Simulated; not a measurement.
# Zr2C(OH)2 MXene monolayer in a perpendicular field

Aim: how the Zr2C(OH)2 MXene monolayer screens a field along its normal, and what the field does to its bands. A positive field points along +c.

Method: plane-wave DFT, PBE-D3(BJ), built-in PAW (set soft_1); PAW set soft_1.

## (1) The structure

The cell holds 7 atoms: 2 H, 2 O, 2 Zr and 1 C. Cell: a = 3.289 Å, b = 3.289 Å, c = 44.813 Å, α = 90.0°, β = 90.0°, γ = 120.0°. Vacuum lies along c.

## (2) Relaxation

The starting cell is a guess, so the in-plane lattice and the atoms are relaxed first, with the slab cut off from its images along the normal.

File input.yaml:

```yaml
crystal:
  lattice:
    - [3.289, 0.0, 0.0]
    - [-1.6445, 2.848357553, 0.0]
    - [0.0, 0.0, 44.8129467943]
  atoms:
    - { symbol: H, position: [0.3333333333, 0.6666666667, 0.4228688662] }
    - { symbol: O, position: [0.3333333333, 0.6666666667, 0.4447375463] }
    - { symbol: Zr, position: [0.6666666667, 0.3333333333, 0.4710406955] }
    - { symbol: C, position: [0.0, 0.0, 0.5] }
    - { symbol: Zr, position: [0.3333333333, 0.6666666667, 0.5289593045] }
    - { symbol: O, position: [0.6666666667, 0.3333333333, 0.5552624537] }
    - { symbol: H, position: [0.6666666667, 0.3333333333, 0.5771311338] }
  periodic: [true, true, false]
kpoints:
  mp_grid: { grid: [12, 12, 1] }
hamiltonian:
  xc: pbe
  dispersion: d3bj
  pseudopotentials: { kind: paw, paw: { folder: soft_1 } }
scf:
  occupations: { method: fermi_dirac, width: 0.05 }
  convergence: { dr2_threshold: 1.0e-09 }
relax:
  f_tol: 0.004
  max_steps: 90
  cell: {}
output:
  write_potential: true
  write_density: true
  volumetric_format: npy
```

Launch:

```console
> dft run input.yaml --threads 2 --pin off --max-ram 3072MiB --backend cpu --events-out ev --progress --plain --runs-dir out
```

Numbers of over 12 decimals in the logs are rounded to 6 here.

Output:

```text
Warning: relax.cell: scf.convergence.dr2_threshold = 1e-9 eV is looser than the 2.44714371352e-10 eV advised for a relaxation that steers and ends on the stress (1e-10 eV for each atom of the cell: 7, times the square of relax.cell.stress_2d_tol = 0.05 N/m over 16.9 Å (the atoms' height at the walk's start and 5 Å past either face), 2.956e-2 GPa, over a crystal's default 0.05). What an SCF threshold leaves in a stress goes as its square root, and in the free energy as the threshold itself, and one threshold admits the most on a small cell: [figures from the program's tests cut] Set scf.convergence.dr2_threshold to 2.44714371352e-10 eV or tighter. [rest of the remark cut]
Engine: dft, aarch64-unknown-linux-gnu
Pseudopotentials: kind: paw
Pseudopotential: H, paw, valence charge 1, recommended cutoff 420 eV (normal), soft_1/H.paw
Pseudopotential: O, paw, valence charge 6, recommended cutoff 420 eV (normal), soft_1/O.paw
Pseudopotential: Zr, paw, valence charge 12, recommended cutoff 420 eV (normal), soft_1/Zr.paw
Pseudopotential: C, paw, valence charge 4, recommended cutoff 420 eV (normal), soft_1/C.paw
Functional definition: PBE
  parameter kappa = 0.804
  parameter beta = 0.066725
  exchange = pbe_x(kappa = kappa, mu = beta*pi^2/3)
  correlation = pbe_c(beta = beta)
Crystal: 7 atoms, lattice volume = 419.819 Å³
Basis set: ecut = 420 eV, 8369 PW (Γ), exchange–correlation on 48×48×600 points (8 copies of the dense FFT grid, shifted against one another)
Bands: 28, of which v1, the nominal top of the filled ones, is band 21 counted from 1 (20 counted from 0)
Symmetry: 12 space group operations
Space group: P-3m1 (ITA 164), of the structure as read, at distance tolerance 7.5e-5 Å
k-points: 19 of 144
Non-local potential: H, projectors of the file, l = 0: 2, l = 1: 1
Non-local potential: O, projectors of the file, l = 0: 2, l = 1: 2, l = 2: 1
Non-local potential: Zr, projectors of the file, l = 0: 3, l = 1: 2, l = 2: 2, l = 3: 1
Non-local potential: C, projectors of the file, l = 0: 2, l = 1: 2, l = 2: 1
PAW form: soft (Blöchl's): semilocal exchange-correlation on the pseudo side does not see the compensation charge
PAW one-centre angular grid: H, 110 points (default); XC on 64 Gauss nodes
PAW one-centre angular grid: O, 110 points (default); XC on 64 Gauss nodes
PAW one-centre angular grid: Zr, 590 points (default); XC on 64 Gauss nodes
PAW one-centre angular grid: C, 110 points (default); XC on 64 Gauss nodes
Initial density: superposition of atomic densities (neutral atoms: chi_scale 0, normalization atom)
Initial wavefunctions: pseudopotential atomic-orbital guess
Functional: x = pbe(κ = 0.804, μ = 0.219515), c = pbe(β = 0.066725)
SCF iter   1: F=—  HF=-9799.442297 eV  |F-HF|=—  |Δ(HF+E_count)|=         —  Δρ=6.36e-2  dr2=3.21e1  ethr=3.10e-3  ⟨swp⟩=12.7  Hψ=3958  notcnv=0  defer=3
preconditioner: auto → LDOS  [metal: Δε(μ)=0.131 eV  Ē_g=10.432 eV  σ=0.050 eV  W_gap=0.48  n_scr=26 (ndim 8)  ℏωp=8.5 eV  f_vac=0.785  D(μ)=0.94/eV (n_scr^D=8)  β→1.0]
SCF iter   2: F=—  HF=-9865.961153 eV  |F-HF|=—  |Δ(HF+E_count)|=    6.65e1  Δρ=1.68e-1  dr2=6.81e3  ethr=3.10e-3  ⟨swp⟩=18.1  Hψ=15580  notcnv=0  defer=6  recentre
automatic band count: the SCF goes on with 35 bands, as 28 were too few: the levels above may hold too much charge
SCF iter   3: F=—  HF=-9795.706910 eV  |F-HF|=—  |Δ(HF+E_count)|=    7.03e1  Δρ=3.80e-2  dr2=1.78e1  ethr=3.10e-3  ⟨swp⟩=22.7  Hψ=9282  notcnv=0  defer=116
SCF iter   4: F=—  HF=-9793.411932 eV  |F-HF|=—  |Δ(HF+E_count)|=    2.29e0  Δρ=2.29e-2  dr2=8.98e0  ethr=3.10e-3  ⟨swp⟩=8.2  Hψ=2424  notcnv=0  defer=120
SCF iter   5: F=—  HF=-9792.477223 eV  |F-HF|=—  |Δ(HF+E_count)|=   9.35e-1  Δρ=6.91e-3  dr2=2.72e0  ethr=3.10e-3  ⟨swp⟩=8.1  Hψ=2131  notcnv=0  defer=121
SCF iter   6: F=—  HF=-9792.473011 eV  |F-HF|=—  |Δ(HF+E_count)|=   4.21e-3  Δρ=3.16e-3  dr2=2.22e0  ethr=3.10e-3  ⟨swp⟩=5.7  Hψ=1324  notcnv=0  defer=129
SCF iter   7: F=—  HF=-9792.389003 eV  |F-HF|=—  |Δ(HF+E_count)|=   8.40e-2  Δρ=1.88e-3  dr2=1.86e0  ethr=3.10e-3  ⟨swp⟩=3.3  Hψ=802  notcnv=0  defer=121
SCF iter   8: F=—  HF=-9792.134834 eV  |F-HF|=—  |Δ(HF+E_count)|=   2.54e-1  Δρ=1.30e-3  dr2=1.50e0  ethr=3.10e-3  ⟨swp⟩=3.1  Hψ=722  notcnv=0  defer=119
SCF iter   9: F=—  HF=-9791.979061 eV  |F-HF|=—  |Δ(HF+E_count)|=   1.56e-1  Δρ=1.11e-3  dr2=1.25e0  ethr=3.10e-3  ⟨swp⟩=2.8  Hψ=689  notcnv=0  defer=113
SCF iter  10: F=—  HF=-9791.818307 eV  |F-HF|=—  |Δ(HF+E_count)|=   1.61e-1  Δρ=1.39e-3  dr2=7.72e-1  ethr=2.98e-3  ⟨swp⟩=4.6  Hψ=960  notcnv=0  defer=119
SCF iter  11: F=—  HF=-9791.472907 eV  |F-HF|=—  |Δ(HF+E_count)|=   3.45e-1  Δρ=1.34e-3  dr2=3.82e-1  ethr=1.84e-3  ⟨swp⟩=5.6  Hψ=1366  notcnv=0  defer=111
SCF iter  12: F=—  HF=-9791.166396 eV  |F-HF|=—  |Δ(HF+E_count)|=   3.07e-1  Δρ=9.74e-4  dr2=1.42e-2  ethr=9.09e-4  ⟨swp⟩=7.7  Hψ=1680  notcnv=0  defer=107
SCF iter  13: F=—  HF=-9791.171071 eV  |F-HF|=—  |Δ(HF+E_count)|=   4.67e-3  Δρ=3.95e-4  dr2=3.47e-3  ethr=3.38e-5  ⟨swp⟩=7.0  Hψ=1729  notcnv=0  defer=95
SCF iter  14: F=—  HF=-9791.172105 eV  |F-HF|=—  |Δ(HF+E_count)|=   1.03e-3  Δρ=4.57e-4  dr2=7.80e-3  ethr=8.27e-6  ⟨swp⟩=4.4  Hψ=1408  notcnv=0  defer=99
SCF iter  15: F=—  HF=-9791.171664 eV  |F-HF|=—  |Δ(HF+E_count)|=   4.41e-4  Δρ=1.65e-4  dr2=5.12e-4  ethr=8.27e-6  ⟨swp⟩=3.6  Hψ=1013  notcnv=0  defer=87
SCF iter  16: F=—  HF=-9791.171664 eV  |F-HF|=—  |Δ(HF+E_count)|=   6.15e-7  Δρ=4.78e-5  dr2=2.44e-5  ethr=1.22e-6  ⟨swp⟩=3.7  Hψ=982  notcnv=0  defer=89
SCF iter  17: F=—  HF=-9791.171628 eV  |F-HF|=—  |Δ(HF+E_count)|=   3.65e-5  Δρ=3.33e-5  dr2=3.31e-5  ethr=5.81e-8  ⟨swp⟩=3.8  Hψ=1303  notcnv=0  defer=86
SCF iter  18: F=—  HF=-9791.171621 eV  |F-HF|=—  |Δ(HF+E_count)|=   6.54e-6  Δρ=5.81e-6  dr2=2.89e-7  ethr=5.81e-8  ⟨swp⟩=3.2  Hψ=860  notcnv=0  defer=88
SCF iter  19: F=—  HF=-9791.171455 eV  |F-HF|=—  |Δ(HF+E_count)|=   1.66e-4  Δρ=2.10e-6  dr2=8.58e-8  ethr=6.87e-10  ⟨swp⟩=3.7  Hψ=1395  notcnv=0  defer=84
SCF iter  20: F=—  HF=-9791.171455 eV  |F-HF|=—  |Δ(HF+E_count)|=   2.22e-8  Δρ=1.15e-6  dr2=1.50e-8  ethr=2.04e-10  ⟨swp⟩=3.1  Hψ=963  notcnv=0  defer=82
SCF iter  21: F=-9791.171455 eV  HF=-9791.171455 eV  |F-HF|=3.73e-9  |Δ(HF+E_count)|=   1.37e-8  Δρ=2.76e-7  dr2=7.75e-10  ethr=2.38e-12  ⟨swp⟩=11.6  Hψ=5109  notcnv=0
SCF 1 converged in 21 iterations: F = -9791.171455 eV  dr2 = 7.75e-10
  greatest PAW one-centre occupation: 0.997 electrons in one spin orbital (limit 2), on the Zr atom at site 4 (counted from 0), in its partial waves of l = 0
[...]
SCF iter  10: F=—  HF=-9791.529454 eV  |F-HF|=—  |Δ(HF+E_count)|=   3.12e-8  Δρ=1.62e-6  dr2=1.01e-8  ethr=1.65e-9  ⟨swp⟩=1.7  Hψ=649  notcnv=0  defer=107
SCF iter  11: F=—  HF=-9791.529454 eV  |F-HF|=—  |Δ(HF+E_count)|=   3.47e-8  Δρ=4.05e-7  dr2=4.74e-9  ethr=2.40e-11  ⟨swp⟩=3.4  Hψ=1133  notcnv=0  defer=107
SCF iter  12: F=-9791.529455 eV  HF=-9791.529454 eV  |F-HF|=1.49e-9  |Δ(HF+E_count)|=   1.85e-9  Δρ=2.22e-7  dr2=8.34e-10  ethr=2.38e-12  ⟨swp⟩=9.7  Hψ=4342  notcnv=0
SCF 3 converged in 12 iterations: F = -9791.529455 eV  dr2 = 8.34e-10
relax step   3: F+E_penalty+E_count = -9791.52945450 eV  Δ(F+E_penalty+E_count) = -1.031e-1 eV  max|allowed force component| = 1.581e-1 eV/Å  Δτ_max = 0.0881 Å  P = +0.399 N/m  Ω = 414.457 Å³  energy of the carried Pulay correction = +1.884e-3 eV  fix = [c, alpha, beta]  reactions: c +0.000 N/m  (12 SCF iters, accepted)
[...]
relax step   4: F+E_penalty+E_count = -9791.53813809 eV  Δ(F+E_penalty+E_count) = -8.684e-3 eV  max|allowed force component| = 1.305e-1 eV/Å  Δτ_max = 0.0495 Å  P = +0.029 N/m  Ω = 419.860 Å³  energy of the carried Pulay correction = -1.428e-5 eV  fix = [c, alpha, beta]  reactions: c +0.000 N/m  (11 SCF iters, accepted)
[...]
relax step   5: F+E_penalty+E_count = -9791.53892977 eV  Δ(F+E_penalty+E_count) = -7.917e-4 eV  max|allowed force component| = 5.467e-2 eV/Å  Δτ_max = 0.0045 Å  P = +0.084 N/m  Ω = 420.099 Å³  energy of the carried Pulay correction = -9.793e-5 eV  fix = [c, alpha, beta]  reactions: c +0.000 N/m  (9 SCF iters, accepted)
[...]
relax step   6: F+E_penalty+E_count = -9791.53877411 eV  Δ(F+E_penalty+E_count) = +1.557e-4 eV  max|allowed force component| = 2.898e-3 eV/Å  Δτ_max = 0.0016 Å  P = -0.087 N/m  Ω = 420.770 Å³  energy of the carried Pulay correction = -3.319e-4 eV  fix = [c, alpha, beta]  reactions: c -0.000 N/m  (8 SCF iters, accepted)
[...]
relax step   7: F+E_penalty+E_count = -9791.53889858 eV  Δ(F+E_penalty+E_count) = -1.245e-4 eV  max|allowed force component| = 1.436e-3 eV/Å  Δτ_max = 0.0005 Å  P = -0.005 N/m  Ω = 420.462 Å³  energy of the carried Pulay correction = -2.245e-4 eV  fix = [c, alpha, beta]  reactions: c -0.000 N/m  (6 SCF iters, accepted)
Initial wavefunctions: pseudopotential atomic-orbital guess (no wavefunctions were taken with the density)
iter 1 solved again at ethr=1.21e-7 eV; its pass at ethr=3.10e-3 eV (dr2=5.09e-5 eV) is discarded
SCF iter   1: F=—  HF=-9791.539160 eV  |F-HF|=—  |Δ(HF+E_count)|=         —  Δρ=6.27e-6  dr2=7.09e-8  ethr=1.21e-7  ⟨swp⟩=6.5  Hψ=7608  notcnv=0  defer=1
preconditioner: auto → LDOS  [metal: Δε(μ)=0.013 eV  Ē_g=9.381 eV  σ=0.050 eV  W_gap=0.07  n_scr=26 (ndim 8)  ℏωp=8.5 eV  f_vac=0.794  D(μ)=3.11/eV (n_scr^D=16)  β→1.0]
SCF iter   2: F=—  HF=-9791.539114 eV  |F-HF|=—  |Δ(HF+E_count)|=   4.56e-5  Δρ=2.41e-6  dr2=2.45e-8  ethr=1.69e-10  ⟨swp⟩=5.0  Hψ=2039  notcnv=0
SCF iter   3: F=—  HF=-9791.539113 eV  |F-HF|=—  |Δ(HF+E_count)|=   1.21e-6  Δρ=5.01e-7  dr2=4.00e-9  ethr=5.83e-11  ⟨swp⟩=2.7  Hψ=975  notcnv=0
SCF iter   4: F=—  HF=-9791.539114 eV  |F-HF|=—  |Δ(HF+E_count)|=   7.75e-7  Δρ=4.14e-7  dr2=6.87e-9  ethr=2.38e-12  ⟨swp⟩=22.1  Hψ=5808  notcnv=0
SCF iter   5: F=—  HF=-9791.539114 eV  |F-HF|=—  |Δ(HF+E_count)|=   2.91e-7  Δρ=2.84e-7  dr2=3.74e-9  ethr=9.52e-12  ⟨swp⟩=1.3  Hψ=683  notcnv=0
iter 6 met the thresholds in force, and the SCF goes on: an eigenvalue changes by 1.12 meV, over its tolerance of 1.10 meV (output.eigenvalues, Limitations)
SCF iter   6: F=-9791.539114 eV  HF=-9791.539114 eV  |F-HF|=3.50e-9  |Δ(HF+E_count)|=   1.56e-7  Δρ=8.22e-8  dr2=2.84e-10  ethr=2.38e-12  ⟨swp⟩=13.0  Hψ=4391  notcnv=0
SCF iter   7: F=-9791.539114 eV  HF=-9791.539114 eV  |F-HF|=5.66e-10  |Δ(HF+E_count)|=   3.17e-9  Δρ=2.64e-8  dr2=2.32e-11  ethr=1.00e-12  ⟨swp⟩=8.5  Hψ=3667  notcnv=0
SCF 8 converged in 7 iterations: F = -9791.539114 eV  dr2 = 2.32e-11
relax step   8: F+E_penalty+E_count = -9791.53911449 eV  Δ(F+E_penalty+E_count) = -2.159e-4 eV  max|allowed force component| = 1.447e-3 eV/Å  Δτ_max = 0.0000 Å  P = -0.000 N/m  Ω = 420.462 Å³  fix = [c, alpha, beta]  reactions: c -0.000 N/m  stress off target by 8.29e-5 N/m on what of the cell is left free  SCF on the basis re-selected at this cell (its energy is not comparable with the rows above)  (7 SCF iters)
basis re-selected at this cell: Δ(F+E_penalty+E_count) = -2.159e-4 eV, ΔP = +0.005 N/m vs the last step (what re-selecting the basis moved, of the pressure what is left beyond the Pulay correction that the steps carried, after the strain that the cell walked since its last selection, with what the two solves' SCF thresholds leave and, on support functions, any second-order correction that the steps lacked; it is no m [...]
SCF converged after 7 iterations
an eigenvalue changed by more than its tolerance at an iteration that met the thresholds in force, so the SCF went on 1 time: the last check found none over its tolerance
Free energy (F): -9791.539114 eV
Harris-Foulkes:  -9791.539114 eV  (|F-HF|=5.66e-10)
Internal energy: -9791.516121 eV  (E = F + TS)
E sigma→0 (E₀):  -9791.527618 eV
Entropy (-TS):   -0.022993 eV (-3.285 meV/atom)
Fermi energy:    -2.061583 eV
--- Per-component energies (eV) ---
  E_band       = -830.241144
  E_kinetic    = 1088.673917
  E_local      = -155311.060675  (includes V_loc(G=0)·N_el)
  E_nonlocal   = 277.694960
  E_hartree    = 77016.018554
  E_xc         = -520.043342
  E_vxc        = -632.747869  (∫ρ·V_xc dr)
  E_paw        = -6354.614145  (= ΣΔE_a)
  E_vpaw       = -284.839365  (= ΣTr[D̂ρ^β])
  E_aug_tail   = -0.000602  (compensation charges beyond the density's cutoff)
  E_ewald      = 74013.014923
  E_disp       = -1.199713  (pairwise vdW)
  E_smearing   = -0.022993  (= −TS)
  E_closure    = -0.000000  (closes the sum)
  Σ components = -9791.539114   (vs F -9791.539114, Δ=0.00e0)
--- Forces (eV/Å), atoms counted from 1 ---
  atom   1  H     -0.00000000    -0.00000000     0.00028452
  atom   2  O      0.00000000    -0.00000000    -0.00023385
  atom   3  Zr    -0.00000000     0.00000000     0.00144725
  atom   4  C     -0.00000000    -0.00000000     0.00000000
  atom   5  Zr     0.00000000    -0.00000000    -0.00144725
  atom   6  O      0.00000000     0.00000000     0.00023385
  atom   7  H      0.00000000     0.00000000    -0.00028452
  max |Σ_I F_I| component: 4.63e-18 eV/Å
--- 2D stress c σ (N/m, compression-positive) ---
       -0.000083       0.000000      -0.000000
       -0.000000      -0.000083      -0.000000
       -0.000000      -0.000000      -0.000000
  P = ½ c Tr σ = -0.0001 N/m
--- Band table (eV; the first three rows and the last of 19) ---
  k-point 0: bands = [... 17 lower, -6.6327, -4.7721, -4.7721, -2.2636, -2.1290, -1.8250, -1.7716, -1.7716, ... 10 higher]
  k-point 1: bands = [... 17 lower, -6.4544, -5.0502, -4.8250, -2.1565, -2.0582, -2.0444, -1.6489, -1.6127, ... 10 higher]
  k-point 2: bands = [... 17 lower, -6.1481, -5.5988, -4.9204, -2.6688, -1.8216, -1.7856, -1.2263, -1.1727, ... 10 higher]
  k-point 18: bands = [... 17 lower, -6.0028, -6.0028, -5.3567, -1.2601, -0.8610, -0.8610, 0.8754, 0.8754, ... 10 higher]
  the weakly bound empty levels are not read free of the cell's end (no_gap_told)
--- Relaxed structure (7 steps of the walk, 7 accepted, 1 SCFs on fresh bases) ---
  F+E_penalty+E_count = -9791.53911449 eV   max|allowed force component| = 1.447e-3 eV/Å   (the final SCF, on the basis selected at the relaxed cell)
  cell:  # Å, volume = 420.4621 Å³
    - [3.291519, 0.0, 0]
    - [-1.645760, 2.850539, 0]
    - [0, 0, 44.8129467943]
  atoms:
    - { symbol: H, position: [0.333333, 0.666667, 0.420199] }
    - { symbol: O, position: [0.333333, 0.666667, 0.441915] }
    - { symbol: Zr, position: [0.666667, 0.333333, 0.472303] }
    - { symbol: C, position: [0, 0, 0.5] }
    - { symbol: Zr, position: [0.333333, 0.666667, 0.527697] }
    - { symbol: O, position: [0.666667, 0.333333, 0.558085] }
    - { symbol: H, position: [0.666667, 0.333333, 0.579801] }
```

Run time: 77 s. Hardware: 2 threads of Arm Neoverse V2, shared host; peak memory 0.76 GiB.

Relaxation path:

| step | energy less that of the first step (eV) | largest force component (eV/Å) | volume (Å³) |
| --- | --- | --- | --- |
| 1 | 0.0000 | 2.6886 | 419.82 |
| 2 | -0.2549 | 1.7907 | 417.91 |
| 3 | -0.3580 | 0.1581 | 414.46 |
| 4 | -0.3667 | 0.1305 | 419.86 |
| 5 | -0.3675 | 0.0547 | 420.10 |
| 6 | -0.3673 | 0.0029 | 420.77 |
| 7 | -0.3674 | 0.0014 | 420.46 |
| 8* | -0.3677 | 0.0014 | 420.46 |

Relaxation steps marked * repeat the geometry before them on a plane-wave basis chosen anew for their cell, so energy and pressure can jump there.

The run keeps the 12 symmetry operations that it works with, so distortions that break them were not tested.

```csv
cell as run,before,after,change
a (Å),3.289,3.292,+0.1 %
b (Å),3.289,3.292,+0.1 %
```

The atoms that moved most (Å, along periodic axes as changes of fractional coordinates times the final cell, across vacuum about the mean position):

```csv
atom,dx,dy,dz,length
O2,0.000,0.000,-0.126,0.126
O6,0.000,0.000,0.126,0.126
H1,0.000,0.000,-0.120,0.120
H7,0.000,0.000,0.120,0.120
Zr5,0.000,0.000,-0.057,0.057
Zr3,0.000,0.000,0.057,0.057
```

This step gave:

```yaml
energy_at_zero_smearing: -9791.5276 eV
```

The lattice constant a goes from 3.289 to 3.292 Å.

(Continued in part 2 of 2.)

[Logs are printed without paths, hosts, clocks, repeated set-up lines and the standing remarks that a program may print on its own settings, such as how far it seeks lower states.]

[Hosts, paths, dates, database ids (printed as entryN), source tags and the programs' standing remarks are cut or masked in the printed files.]

[Maps of the electrostatic potential energy from the program leave out the sawtooth potential of an applied field or a dipole correction, so their vacuum need not be flat; planar profiles and work functions include it.]
